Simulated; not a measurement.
Records of electronic-structure calculations. Some values are withheld and marked by numbers in brackets.

## Ag wire along [111], 19 atoms a period: bands along the axis

The cell holds 19 atoms: 19 Ag. Its edges and angles: a = 12.669 Å, b = 13.577 Å, c = 6.951 Å, α = 90.0°, β = 90.0°, γ = 90.0°. Vacuum lies along a and b. The structure's axis is c.

| Item | Value |
| --- | --- |
| method | DFT PBE, plane waves, PAW; relaxation of a wire's period; PAW set soft_1 (and 1 further level or step) |
| program | unnamed code |
| settings of one run | cutoff 420 eV, 1×1×12 k-mesh, Fermi-Dirac occupations, smearing width 0.05 eV, PAW set soft 1 |
| cost | 2 runs, 7.5 min in all on 4 threads of Arm Neoverse V1, shared host (the runs of this entry) |
| notes | Values taken over the cell’s volume include its vacuum. |
| cell length, PBE | 6.951 Å |
| ballistic conductance by band crossings, a lower bound, PBE | [1] |

Fill in the bracketed values.

[1] ballistic conductance by band crossings, a lower bound, PBE (Ag wire along [111], 19 atoms a period): 6 G₀. Under PBE the cell's length is 6.95 Å, and the bands cross the Fermi level 6 times between Γ and Z, which gives a perfect wire at least 6 G₀ (opposite crossings within one step of the path cancel in such a count).

[Hosts, paths, dates, database ids (printed as entryN), source tags and the programs' standing remarks are cut or masked in the printed files.]
